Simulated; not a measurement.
Computed results, one entry a study.

```cif
data_agc
_symmetry_space_group_name_H-M 'Fm-3m'
_symmetry_Int_Tables_number 225
_cell_length_a 4.5207
_cell_length_b 4.5207
_cell_length_c 4.5207
_cell_angle_alpha 90.000
_cell_angle_beta 90.000
_cell_angle_gamma 90.000
_cell_volume 92.39
loop_
_atom_site_label
_atom_site_type_symbol
_atom_site_symmetry_multiplicity
_atom_site_Wyckoff_symbol
_atom_site_fract_x
_atom_site_fract_y
_atom_site_fract_z
_atom_site_occupancy
Ag1 Ag 4 a 0.00000 0.00000 0.00000 1
C1 C 4 b 0.50000 0.00000 0.00000 1
_calc_subject 'AgC (built on the sites of a database entry of TlC): from the cell to its phonons'
_calc_method 'DFT LDA, scalar-relativistic, plane waves, PAW'
_calc_program 'unnamed code'
_calc_settings_of_one_run 'cutoff 420 eV, 16×16×16 k-mesh, 4×4×4 q-mesh, Methfessel-Paxton occupations, smearing width 0.15 eV'
_calc_cost '2 runs, 4.6 min in all on 4 threads of Arm Neoverse V2, shared host (the runs of this entry)'
_calc_notes 'The structure was built from a prototype and need not be the compound’s stable phase. The program’s warnings: eigensolver not converged and vibrations at or below zero. With no gap, or one that is small against the smearing, the frequencies hang on the k mesh and the smearing, most of all near Kohn anomalies. The phonon runs are without spin polarisation, although the cell has an odd electron count. A phonon run warned that its eigensolver left some bands unconverged in a pass. The starting cell was built on a prototype and not taken from a measurement, so the phase need not exist. These are harmonic frequencies at zero temperature: anharmonic shifts, linewidths and thermal expansion are left out.'
_calc_space_group_within_0p01_a 'Fm-3m'
_calc_volume_per_atom '11.5 Å³'
_calc_electronic_character 'no gap on this mesh'
_calc_highest_optical_mode_at_the_zone_centre_no_lo_to_term '242 cm⁻¹'
_calc_lowest_optical_zone_centre_mode '242 cm⁻¹'
_calc_lowest_mode_on_the_q_mesh_acoustic_modes_at_gamma_apart '-141 cm⁻¹'
_calc_highest_frequency_on_the_path_or_at_a_solved_wavevector '326 cm⁻¹'
_calc_imaginary_modes_on_the_4x4x4_q_mesh 'yes'
```

[Logs are printed without paths, hosts, clocks, repeated set-up lines and the standing remarks that a program may print on its own settings, such as how far it seeks lower states.]

[Hosts, paths, dates, database ids (printed as entryN), source tags and the programs' standing remarks are cut or masked in the printed files.]
